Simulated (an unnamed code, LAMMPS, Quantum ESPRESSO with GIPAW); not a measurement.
# What 17O NMR sees in a model lanthanum aluminosilicate glass

The model is a lanthanum aluminosilicate glass of 26 atoms, Si3La2Al4CaO16, relaxed by DFT.

```xyz
26
Lattice="6.9767 -0.2363 0.0594 -0.2363 7.0348 0.4654 0.0594 0.4654 7.3537" Properties=species:S:1:pos:R:3 pbc="T T T"
Si    3.1291    0.7708    5.1417
Si    4.3715    6.2077    3.6333
Si    0.5691    4.4283    6.7937
La    3.8522    4.2160    6.7141
La    0.5690    5.2230    3.2068
Al    4.1506    3.2543    3.5379
Al    2.2632    1.8800    1.4514
Al    4.3860    7.1737    0.7399
Al    0.6054    7.4340    7.6306
Ca    6.4958    1.6804    4.8449
O     6.0548    3.6721    6.5080
O     3.5610    6.8109    6.7333
O     3.9767    4.8068    4.3887
O     5.9034    3.2772    3.2237
O     1.3981    0.3499    1.4204
O     1.5765    0.9633    5.5813
O     0.5092    5.2107    0.5261
O     3.8501    1.6580    0.6785
O     2.5944    3.0643    2.7129
O     5.8448    6.7027    4.0868
O     3.9897    2.1871    5.0402
O     1.5826    3.3268    7.4953
O     3.0888    7.1914    4.0822
O     6.2367    0.7645    6.9103
O     1.3262    4.8031    5.3885
O     4.2831    5.9574    2.0223
```

Atoms are numbered through the whole cell, in this order.

| atom | surroundings | further | mean bond (Å) | bridge angle (°) |
| --- | --- | --- | --- | --- |
| O11 | non-bridging Si-O | near 1 Ca, 1 La | 1.616 | - |
| O12 | bridging Al-O-Si | near 1 La | 1.733 | 116 |
| O13 | bridging Al-O-Si | near 1 La | 1.709 | 120 |
| O14 | non-bridging Al-O | near 1 Ca, 1 La | 1.781 | - |
| O15 | bridging Al-O-Al | near 1 La | 1.765 | 113 |
| O16 | bridging Al-O-Si | near 1 Ca | 1.730 | 125 |
| O17 | bridging Al-O-Si | near 1 La | 1.715 | 131 |
| O18 | bridging Al-O-Al | near 1 La | 1.765 | 127 |
| O19 | bridging Al-O-Al | near 1 La | 1.767 | 125 |
| O20 | non-bridging Si-O | near 1 Ca, 1 La | 1.619 | - |
| O21 | bridging Al-O-Si | near 1 Ca, 1 La | 1.755 | 126 |
| O22 | bridging Al-O-Si | near 1 La | 1.725 | 158 |
| O23 | bridging Si-O-Si | - | 1.667 | 124 |
| O24 | bridging Al-O-Al | near 1 Ca | 1.721 | 136 |
| O25 | non-bridging Si-O | near 2 La | 1.640 | - |
| O26 | bridging Al-O-Si | - | 1.702 | 127 |

Estimate the calculated NMR parameters of the sites listed (PBE; shieldings by GIPAW, field gradients by a separate PAW run).

σ_iso holds no macroscopic shape term. C_Q is for 17O.

| atom | σ_iso (ppm) | span (ppm) | C_Q (MHz) | η_Q |
| --- | --- | --- | --- | --- |
| O11 | -7.1 | 355.2 | -3.06 | 0.53 |
| O12 | 136.6 | 99.7 | 3.43 | 0.99 |
| O13 | 102.2 | 130.4 | 3.58 | 0.99 |
| O14 | -71.5 | 355.5 | -2.47 | 0.58 |
| O15 | 129.9 | 158.4 | 2.61 | 0.40 |
| O16 | 183.0 | 84.1 | -3.86 | 0.65 |
| O17 | 146.1 | 94.1 | -3.33 | 0.78 |
| O18 | 99.6 | 195.3 | -1.89 | 0.72 |
| O19 | 178.6 | 43.2 | -2.39 | 0.86 |
| O20 | 54.7 | 170.7 | -2.93 | 0.97 |
| O21 | 145.9 | 82.7 | -3.66 | 0.19 |
| O22 | 105.2 | 138.2 | -4.01 | 0.46 |
| O23 | 170.5 | 42.3 | -4.90 | 0.66 |
| O24 | 173.8 | 72.3 | -2.26 | 0.86 |
| O25 | -23.3 | 349.2 | -2.49 | 0.15 |
| O26 | 193.2 | 57.5 | -3.55 | 0.73 |

Non-bridging oxygens have smaller couplings than bridging ones (mean P_Q 2.9 against 3.6 MHz), as their bonds to the modifiers are more ionic. Al-O-Si bridges have a mean P_Q of 3.9 MHz and Si-O-Si bridges 5.2 MHz, the drop that parts them in ¹⁷O MQMAS. A cell this small, quenched at 100 K/ps, samples local units but gives no reliable shares of them. The swapped cations sit on sites inherited from the quenched model, so the network has not adjusted to them beyond a local relaxation. Non-bridging oxygen on aluminium is rare in real glasses unless modifiers are in large excess, and a fast quench makes more of it. In tests on four oxide crystals this set-up gave field gradients 4 to 9 % above those of a second PAW code at oxygen, and 6 % below at Al in corundum. Spin-orbit coupling is missing, which matters for the heavy atoms and their light neighbours. Semilocal functionals place the empty d states (for La the 4f) of Ca and La too low, which deshields neighbouring O and F too much. The k mesh (2×2×2, shifted) is coarse and was not converged for this cell. The reference line of 17O has a scatter of 5.0 ppm.

Measured cost of this study's runs, whether or not they are used above (PBE, CaLa2Al4Si3O16, 26 atoms, k-mesh 2×2×2), on shared hosts:

| program | run | cutoff | hardware | wall time |
| --- | --- | --- | --- | --- |
| unnamed code | SCF and fields at the nuclei | 420 eV | 4 threads of Arm Neoverse V2 | 9.4 s |

Each time is that of one step. Some steps read the files of earlier runs, which need not all be listed here.

[Logs are printed without paths, hosts, clocks, repeated set-up lines and the standing remarks that a program may print on its own settings, such as how far it seeks lower states.]

[Hosts, paths, dates, database ids (printed as entryN), source tags and the programs' standing remarks are cut or masked in the printed files.]

[Where a shifted k mesh is named, it is that of the shielding runs; field gradients and relaxations by the unnamed code can have run on the unshifted mesh.]

[This study's Quantum ESPRESSO runs used a patched development version (8.0dev).]
